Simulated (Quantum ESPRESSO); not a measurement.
# H on fcc sites of Al(111), stepped through the coverage, part 5 of 8

Wanted: a table for H on fcc sites of Al(111) against the coverage, and what can be fitted to it.

Quantum ESPRESSO 7.5; plane-wave DFT, PBE, GBRV ultrasoft pseudopotentials.

So far. Step 6 (Self-consistent run, 0 ML): The vacuum levels are read from the outermost 0.7 Å of the cell on either side. Step 6 (Self-consistent run, 0 ML): Inside the slab this potential holds the local part of the pseudopotentials, which can be repulsive at the nuclei; only its value in the vacuum has a meaning of its own.

## Step 7: Relaxing the ions, 0.1111 ML

System of this step: Al(111), 3 layers, 9 sites a cell, 1 H on fcc sites. The cell holds 28 atoms: 27 Al and 1 H. Its edges and angles: a = 8.569 Å, b = 8.569 Å, c = 19.401 Å, α = 90.0°, β = 90.0°, γ = 60.0°. It derives from Al. Vacuum lies along c.

m1.relax.in reads:

```
&control
  prefix = 'm1.relax'
  outdir = './out'
  pseudo_dir = './pseudo'
  nstep = 70
  forc_conv_thr = 0.0015
  calculation = 'relax'
/
&system
  ibrav = 0
  nat = 28
  ntyp = 2
  ecutwfc = 40
  ecutrho = 200
  occupations = 'smearing'
  smearing = 'mv'
  degauss = 0.02
/
&electrons
  conv_thr = 1e-07
  mixing_beta = 0.3
  electron_maxstep = 120
  mixing_mode = 'local-TF'
/
&ions
/
ATOMIC_SPECIES
  Al  26.9815  al_pbe_v1.uspp.F.UPF
  H   1.0080  h_pbe_v1.4.uspp.F.UPF
CELL_PARAMETERS angstrom
  8.56917874105558 0.00000000000000 0.00000000000000
  4.28458937052779 7.42112647932368 0.00000000000000
  0.00000000000000 0.00000000000000 19.40094319089105
ATOMIC_POSITIONS crystal
  Al  0.000000000000 0.000000000000 0.359876193033 0 0 0
  Al  0.000000000000 0.333333333300 0.359876193033 0 0 0
  Al  0.000000000000 0.666666666700 0.359876193033 0 0 0
  Al  0.333333333300 0.000000000000 0.359876193033 0 0 0
  Al  0.333333333300 0.333333333300 0.359876193033 0 0 0
  Al  0.333333333300 0.666666666700 0.359876193033 0 0 0
  Al  0.666666666700 0.000000000000 0.359876193033 0 0 0
  Al  0.666666666700 0.333333333300 0.359876193033 0 0 0
  Al  0.666666666700 0.666666666700 0.359876193033 0 0 0
  Al  0.111111111100 0.111111111100 0.480088649967 0 0 0
  Al  0.111111111100 0.444444444500 0.480088649967 0 0 0
  Al  0.111111111100 0.777777777800 0.480088649967 0 0 0
  Al  0.444444444500 0.111111111100 0.480088649967 0 0 0
  Al  0.444444444500 0.444444444500 0.480088649967 0 0 0
  Al  0.444444444500 0.777777777800 0.480088649967 0 0 0
  Al  0.777777777800 0.111111111100 0.480088649967 0 0 0
  Al  0.777777777800 0.444444444500 0.480088649967 0 0 0
  Al  0.777777777800 0.777777777800 0.480088649967 0 0 0
  Al  0.888888888900 0.888888888900 0.600301106901
  Al  0.888888888900 0.222222222200 0.600301106901
  Al  0.888888888900 0.555555555600 0.600301106901
  Al  0.222222222200 0.888888888900 0.600301106901
  Al  0.222222222200 0.222222222200 0.600301106901
  Al  0.222222222200 0.555555555600 0.600301106901
  Al  0.555555555600 0.888888888900 0.600301106901
  Al  0.555555555600 0.222222222200 0.600301106901
  Al  0.555555555600 0.555555555600 0.600301106901
  H   0.000000000000 0.000000000000 0.640123806967
K_POINTS automatic
  3 3 1 0 0 0
```

The run is started by

```bash
OMP_NUM_THREADS=1 mpirun -n 4 pw.x -nk 1 -in m1.relax.in > m1.relax.out
```

Log:

```text
[banner, memory and clock lines left out]
Program PWSCF v.7.5 starts
[...]
Message from routine setup:
[...]
number of electrons       =        82.00
     number of Kohn-Sham states=           49
     kinetic-energy cutoff     =      40.0000  Ry
     charge density cutoff     =     200.0000  Ry
[...]
number of k points=     3  Marzari-Vanderbilt smearing, width (Ry)=  0.0200
[...]
Dense  grid:   397575 G-vectors     FFT dimensions: (  75,  75, 180)
[...]
negative rho (up, down):  9.518E-04 0.000E+00
     Starting wfcs are  109 randomized atomic wfcs
[...]
negative rho (up, down):  2.055E-05 0.000E+00
[...]
estimated scf accuracy    <       1.42302995 Ry
[...]
negative rho (up, down):  4.543E-02 0.000E+00
[...]
estimated scf accuracy    <       1.19211516 Ry
[...]
estimated scf accuracy    <       0.49036624 Ry
[...]
estimated scf accuracy    <       0.14066956 Ry
[...]
negative rho (up, down):  3.565E-04 0.000E+00
[...]
estimated scf accuracy    <       0.15001180 Ry
[...]
estimated scf accuracy    <       0.08550811 Ry
[...]
negative rho (up, down):  1.339E-02 0.000E+00
[...]
estimated scf accuracy    <       0.02969464 Ry
[...]
negative rho (up, down):  2.465E-02 0.000E+00
[...]
estimated scf accuracy    <       0.01864796 Ry
[...]
negative rho (up, down):  2.489E-02 0.000E+00
[...]
estimated scf accuracy    <       0.01122635 Ry
[...]
negative rho (up, down):  2.108E-02 0.000E+00
[...]
estimated scf accuracy    <       0.00076182 Ry
[...]
negative rho (up, down):  3.818E-04 0.000E+00
[...]
estimated scf accuracy    <       0.00028751 Ry
[...]
negative rho (up, down):  1.334E-03 0.000E+00
[...]
estimated scf accuracy    <       0.00054489 Ry
[...]
negative rho (up, down):  1.152E-03 0.000E+00
[...]
estimated scf accuracy    <       0.00031088 Ry
[...]
negative rho (up, down):  1.222E-03 0.000E+00
[...]
estimated scf accuracy    <       0.00001809 Ry
[...]
negative rho (up, down):  1.224E-03 0.000E+00
[...]
estimated scf accuracy    <       0.00000312 Ry
[...]
negative rho (up, down):  1.241E-03 0.000E+00
[...]
estimated scf accuracy    <       0.00000150 Ry
[...]
negative rho (up, down):  1.248E-03 0.000E+00
[...]
the Fermi energy is     0.4954 ev
!    total energy              =    -181.75120579 Ry
     estimated scf accuracy    <       0.00000009 Ry
     smearing contrib. (-TS)   =      -0.01817269 Ry
     internal energy E=F+TS    =    -181.73303310 Ry
[...]
one-electron contribution =    -854.94676848 Ry
     hartree contribution      =     445.99058866 Ry
     xc contribution           =    -115.32092979 Ry
     ewald contribution        =     342.54407651 Ry
     convergence has been achieved in  17 iterations
     negative rho (up, down):  1.248E-03 0.000E+00
[...]
Total force =     0.053346     Total SCF correction =     0.000205
[...]
negative rho (up, down):  1.250E-03 0.000E+00
[...]
negative rho (up, down):  1.255E-03 0.000E+00
[...]
estimated scf accuracy    <       0.00012842 Ry
[...]
negative rho (up, down):  1.282E-03 0.000E+00
[...]
estimated scf accuracy    <       0.00010212 Ry
[...]
negative rho (up, down):  1.277E-03 0.000E+00
[...]
estimated scf accuracy    <       0.00000482 Ry
[...]
negative rho (up, down):  1.278E-03 0.000E+00
[...]
estimated scf accuracy    <       0.00000147 Ry
[...]
negative rho (up, down):  1.274E-03 0.000E+00
[...]
estimated scf accuracy    <       0.00000258 Ry
[...]
negative rho (up, down):  1.247E-03 0.000E+00
[...]
the Fermi energy is     0.4943 ev
!    total energy              =    -181.75374748 Ry
     estimated scf accuracy    <       0.00000010 Ry
     smearing contrib. (-TS)   =      -0.01828058 Ry
     internal energy E=F+TS    =    -181.73546690 Ry
[...]
one-electron contribution =    -854.83352597 Ry
     hartree contribution      =     445.93052046 Ry
     xc contribution           =    -115.31586641 Ry
     ewald contribution        =     342.48340502 Ry
     convergence has been achieved in   6 iterations
     negative rho (up, down):  1.247E-03 0.000E+00
[...]
Total force =     0.042063     Total SCF correction =     0.000344
[...]
negative rho (up, down):  1.248E-03 0.000E+00
[...]
negative rho (up, down):  1.245E-03 0.000E+00
[...]
estimated scf accuracy    <       0.00014369 Ry
[...]
negative rho (up, down):  1.241E-03 0.000E+00
[...]
estimated scf accuracy    <       0.00010508 Ry
[...]
negative rho (up, down):  1.242E-03 0.000E+00
[...]
estimated scf accuracy    <       0.00001070 Ry
[...]
negative rho (up, down):  1.241E-03 0.000E+00
[...]
estimated scf accuracy    <       0.00000138 Ry
[...]
negative rho (up, down):  1.243E-03 0.000E+00
[...]
estimated scf accuracy    <       0.00000248 Ry
[...]
negative rho (up, down):  1.243E-03 0.000E+00
[...]
estimated scf accuracy    <       0.00000015 Ry
[...]
negative rho (up, down):  1.243E-03 0.000E+00
[...]
estimated scf accuracy    <       0.00000013 Ry
[...]
negative rho (up, down):  1.244E-03 0.000E+00
[...]
estimated scf accuracy    <       0.00000006 Ry
[...]
negative rho (up, down):  1.244E-03 0.000E+00
[...]
the Fermi energy is     0.4923 ev
!    total energy              =    -181.75586633 Ry
     estimated scf accuracy    <       0.00000001 Ry
     smearing contrib. (-TS)   =      -0.01837047 Ry
     internal energy E=F+TS    =    -181.73749586 Ry
[...]
one-electron contribution =    -854.68034739 Ry
     hartree contribution      =     445.85853964 Ry
     xc contribution           =    -115.31079155 Ry
     ewald contribution        =     342.39510343 Ry
     convergence has been achieved in   9 iterations
     negative rho (up, down):  1.244E-03 0.000E+00
[...]
Total force =     0.030476     Total SCF correction =     0.000103
[...]
negative rho (up, down):  1.242E-03 0.000E+00
[...]
negative rho (up, down):  1.245E-03 0.000E+00
[...]
estimated scf accuracy    <       0.00036787 Ry
[...]
negative rho (up, down):  1.272E-03 0.000E+00
[...]
estimated scf accuracy    <       0.00025210 Ry
[...]
negative rho (up, down):  1.264E-03 0.000E+00
[...]
estimated scf accuracy    <       0.00004113 Ry
[...]
negative rho (up, down):  1.264E-03 0.000E+00
[...]
estimated scf accuracy    <       0.00000590 Ry
[...]
negative rho (up, down):  1.257E-03 0.000E+00
[...]
ewald contribution        =     342.00065371 Ry
     convergence has been achieved in  10 iterations
     negative rho (up, down):  1.231E-03 0.000E+00
[...]
Total force =     0.005773     Total SCF correction =     0.000040
[...]
negative rho (up, down):  1.230E-03 0.000E+00
[...]
negative rho (up, down):  1.229E-03 0.000E+00
[...]
estimated scf accuracy    <       0.00000942 Ry
[...]
negative rho (up, down):  1.230E-03 0.000E+00
[...]
estimated scf accuracy    <       0.00000518 Ry
[...]
negative rho (up, down):  1.229E-03 0.000E+00
[...]
estimated scf accuracy    <       0.00000015 Ry
[...]
negative rho (up, down):  1.229E-03 0.000E+00
[...]
estimated scf accuracy    <       0.00000013 Ry
[...]
negative rho (up, down):  1.226E-03 0.000E+00
[...]
estimated scf accuracy    <       0.00000006 Ry
[...]
negative rho (up, down):  1.227E-03 0.000E+00
[...]
estimated scf accuracy    <          9.7E-09 Ry
[...]
negative rho (up, down):  1.227E-03 0.000E+00
[...]
estimated scf accuracy    <          8.8E-09 Ry
[...]
negative rho (up, down):  1.228E-03 0.000E+00
[...]
estimated scf accuracy    <          1.8E-09 Ry
[...]
negative rho (up, down):  1.229E-03 0.000E+00
[...]
the Fermi energy is     0.4888 ev
!    total energy              =    -181.75849771 Ry
     estimated scf accuracy    <          1.3E-10 Ry
     smearing contrib. (-TS)   =      -0.01840422 Ry
     internal energy E=F+TS    =    -181.74009349 Ry
[...]
one-electron contribution =    -853.74033564 Ry
     hartree contribution      =     445.39354449 Ry
     xc contribution           =    -115.29463281 Ry
     ewald contribution        =     341.90133047 Ry
     convergence has been achieved in   9 iterations
     negative rho (up, down):  1.229E-03 0.000E+00
[...]
Total force =     0.005544     Total SCF correction =     0.000011
[...]
negative rho (up, down):  1.227E-03 0.000E+00
[...]
negative rho (up, down):  1.227E-03 0.000E+00
[...]
estimated scf accuracy    <       0.00001524 Ry
[...]
negative rho (up, down):  1.229E-03 0.000E+00
[...]
estimated scf accuracy    <       0.00000830 Ry
[...]
negative rho (up, down):  1.229E-03 0.000E+00
[...]
estimated scf accuracy    <       0.00000025 Ry
[...]
negative rho (up, down):  1.229E-03 0.000E+00
[...]
estimated scf accuracy    <       0.00000026 Ry
[...]
negative rho (up, down):  1.224E-03 0.000E+00
[...]
estimated scf accuracy    <       0.00000050 Ry
[...]
negative rho (up, down):  1.224E-03 0.000E+00
[...]
estimated scf accuracy    <       0.00000001 Ry
[...]
negative rho (up, down):  1.224E-03 0.000E+00
[...]
estimated scf accuracy    <       0.00000001 Ry
[...]
negative rho (up, down):  1.225E-03 0.000E+00
[...]
estimated scf accuracy    <       0.00000001 Ry
[...]
negative rho (up, down):  1.226E-03 0.000E+00
[...]
estimated scf accuracy    <          6.9E-09 Ry
[...]
negative rho (up, down):  1.227E-03 0.000E+00
[...]
the Fermi energy is     0.4897 ev
!    total energy              =    -181.75855330 Ry
     estimated scf accuracy    <          8.9E-10 Ry
     smearing contrib. (-TS)   =      -0.01836007 Ry
     internal energy E=F+TS    =    -181.74019323 Ry
[...]
one-electron contribution =    -853.42255995 Ry
     hartree contribution      =     445.23596688 Ry
     xc contribution           =    -115.29164204 Ry
     ewald contribution        =     341.73804188 Ry
     convergence has been achieved in  10 iterations
     negative rho (up, down):  1.227E-03 0.000E+00
[...]
Total force =     0.005151     Total SCF correction =     0.000030
[...]
negative rho (up, down):  1.224E-03 0.000E+00
[...]
negative rho (up, down):  1.223E-03 0.000E+00
[...]
estimated scf accuracy    <       0.00003849 Ry
[...]
negative rho (up, down):  1.225E-03 0.000E+00
[...]
estimated scf accuracy    <       0.00002115 Ry
[...]
negative rho (up, down):  1.224E-03 0.000E+00
[...]
estimated scf accuracy    <       0.00000093 Ry
[...]
negative rho (up, down):  1.225E-03 0.000E+00
[...]
estimated scf accuracy    <       0.00000115 Ry
[...]
negative rho (up, down):  1.218E-03 0.000E+00
[...]
estimated scf accuracy    <       0.00000263 Ry
[...]
negative rho (up, down):  1.217E-03 0.000E+00
[...]
estimated scf accuracy    <       0.00000039 Ry
[...]
negative rho (up, down):  1.216E-03 0.000E+00
[...]
estimated scf accuracy    <       0.00000026 Ry
[...]
negative rho (up, down):  1.216E-03 0.000E+00
[...]
estimated scf accuracy    <       0.00000018 Ry
[...]
negative rho (up, down):  1.231E-03 0.000E+00
[...]
estimated scf accuracy    <       0.00000049 Ry
[...]
negative rho (up, down):  1.231E-03 0.000E+00
[...]
estimated scf accuracy    <       0.00000016 Ry
[...]
negative rho (up, down):  1.232E-03 0.000E+00
[...]
estimated scf accuracy    <       0.00000003 Ry
[...]
negative rho (up, down):  1.232E-03 0.000E+00
[...]
estimated scf accuracy    <       0.00000004 Ry
[...]
negative rho (up, down):  1.230E-03 0.000E+00
[...]
estimated scf accuracy    <       0.00000001 Ry
[...]
negative rho (up, down):  1.227E-03 0.000E+00
[...]
estimated scf accuracy    <          8.5E-09 Ry
[...]
negative rho (up, down):  1.225E-03 0.000E+00
[...]
the Fermi energy is     0.4916 ev
!    total energy              =    -181.75863601 Ry
     estimated scf accuracy    <          1.3E-10 Ry
     smearing contrib. (-TS)   =      -0.01827807 Ry
     internal energy E=F+TS    =    -181.74035794 Ry
[...]
one-electron contribution =    -852.85342946 Ry
     hartree contribution      =     444.95430692 Ry
     xc contribution           =    -115.28649783 Ry
     ewald contribution        =     341.44526243 Ry
     convergence has been achieved in  15 iterations
     negative rho (up, down):  1.225E-03 0.000E+00
[...]
Total force =     0.004273     Total SCF correction =     0.000009
[...]
negative rho (up, down):  1.220E-03 0.000E+00
[...]
negative rho (up, down):  1.219E-03 0.000E+00
[...]
estimated scf accuracy    <       0.00007295 Ry
[...]
negative rho (up, down):  1.221E-03 0.000E+00
[...]
estimated scf accuracy    <       0.00003897 Ry
[...]
negative rho (up, down):  1.220E-03 0.000E+00
[...]
estimated scf accuracy    <       0.00000145 Ry
[...]
negative rho (up, down):  1.221E-03 0.000E+00
[...]
estimated scf accuracy    <       0.00000137 Ry
[...]
negative rho (up, down):  1.212E-03 0.000E+00
[...]
estimated scf accuracy    <       0.00000308 Ry
[...]
negative rho (up, down):  1.212E-03 0.000E+00
[...]
estimated scf accuracy    <       0.00000007 Ry
[...]
negative rho (up, down):  1.213E-03 0.000E+00
[...]
estimated scf accuracy    <       0.00000002 Ry
[...]
negative rho (up, down):  1.216E-03 0.000E+00
[...]
estimated scf accuracy    <       0.00000003 Ry
[...]
negative rho (up, down):  1.217E-03 0.000E+00
[...]
estimated scf accuracy    <       0.00000001 Ry
[...]
negative rho (up, down):  1.218E-03 0.000E+00
[...]
estimated scf accuracy    <          9.1E-09 Ry
[...]
negative rho (up, down):  1.222E-03 0.000E+00
[...]
the Fermi energy is     0.4944 ev
!    total energy              =    -181.75871418 Ry
     estimated scf accuracy    <          5.4E-10 Ry
     smearing contrib. (-TS)   =      -0.01815829 Ry
     internal energy E=F+TS    =    -181.74055589 Ry
[...]
one-electron contribution =    -852.05297600 Ry
     hartree contribution      =     444.55825648 Ry
     xc contribution           =    -115.27944893 Ry
     ewald contribution        =     341.03361256 Ry
     convergence has been achieved in  11 iterations
     negative rho (up, down):  1.222E-03 0.000E+00
[...]
Total force =     0.002771     Total SCF correction =     0.000021
[...]
```

Run time: 8.2 min. Hardware: 4 MPI ranks of Arm Neoverse V1, shared host; peak memory 1.2 GiB.

Step by step:

```
step  energy less that of the first step (eV)  largest force (eV/Å)
   1                                   0.0000                0.7584
   2                                  -0.0346                0.5994
   3                                  -0.0634                0.4352
   4                                  -0.0900                0.2095
   5                                  -0.0987                0.0660
   6                                  -0.0992                0.0710
   7                                  -0.1000                0.0693
   8                                  -0.1011                0.0585
   9                                  -0.1022                0.0357
```

The atoms that moved most (Å):

```
atom      dx      dy     dz  length
Al19  -0.080  -0.046  0.001   0.092
Al22   0.080  -0.046  0.001   0.092
Al20   0.000   0.092  0.001   0.092
Al27   0.005   0.003  0.020   0.021
Al21  -0.005   0.003  0.020   0.021
Al25   0.000  -0.005  0.020   0.021
Al23  -0.002  -0.001  0.019   0.019
Al24   0.000   0.002  0.019   0.019
```

The relaxed structure:

```cif
data_structure
_symmetry_space_group_name_H-M 'P 1'
_symmetry_Int_Tables_number 1
_cell_length_a 8.5692
_cell_length_b 8.5692
_cell_length_c 19.4009
_cell_angle_alpha 90.000
_cell_angle_beta 90.000
_cell_angle_gamma 60.000
_cell_volume 1233.76
loop_
_atom_site_label
_atom_site_type_symbol
_atom_site_fract_x
_atom_site_fract_y
_atom_site_fract_z
_atom_site_occupancy
Al1 Al 0.00000 0.00000 0.35988 1
Al2 Al 0.00000 0.33333 0.35988 1
Al3 Al 0.00000 0.66667 0.35988 1
Al4 Al 0.33333 0.00000 0.35988 1
Al5 Al 0.33333 0.33333 0.35988 1
Al6 Al 0.33333 0.66667 0.35988 1
Al7 Al 0.66667 0.00000 0.35988 1
Al8 Al 0.66667 0.33333 0.35988 1
Al9 Al 0.66667 0.66667 0.35988 1
Al10 Al 0.11111 0.11111 0.48009 1
Al11 Al 0.11111 0.44444 0.48009 1
Al12 Al 0.11111 0.77778 0.48009 1
Al13 Al 0.44444 0.11111 0.48009 1
Al14 Al 0.44444 0.44444 0.48009 1
Al15 Al 0.44444 0.77778 0.48009 1
Al16 Al 0.77778 0.11111 0.48009 1
Al17 Al 0.77778 0.44444 0.48009 1
Al18 Al 0.77778 0.77778 0.48009 1
Al19 Al 0.88266 0.88266 0.60033 1
Al20 Al 0.88266 0.23469 0.60033 1
Al21 Al 0.88815 0.55593 0.60134 1
Al22 Al 0.23469 0.88266 0.60033 1
Al23 Al 0.22210 0.22210 0.60126 1
Al24 Al 0.22210 0.55580 0.60126 1
Al25 Al 0.55593 0.88815 0.60134 1
Al26 Al 0.55580 0.22210 0.60126 1
Al27 Al 0.55593 0.55593 0.60134 1
H28 H 0.00000 0.00000 0.64093 1
```

The relaxation lowers the energy by 4 meV an atom. On the free atoms the largest force ends at 0.036 eV/Å.

This step gave:

| Quantity | Value |
| --- | --- |
| free energy | -2472.9533 eV |
| Fermi energy | 0.4944 eV |

(Part 5 of 8 ends here.)

[Logs are printed without paths, hosts, clocks, repeated set-up lines and the standing remarks that a program may print on its own settings, such as how far it seeks lower states.]

[Hosts, paths, dates, database ids (printed as entryN), source tags and the programs' standing remarks are cut or masked in the printed files.]

[Maps of the electrostatic potential energy from the unnamed code leave out the sawtooth potential of an applied field or a dipole correction, so their vacuum need not be flat; planar profiles and work functions include it.]
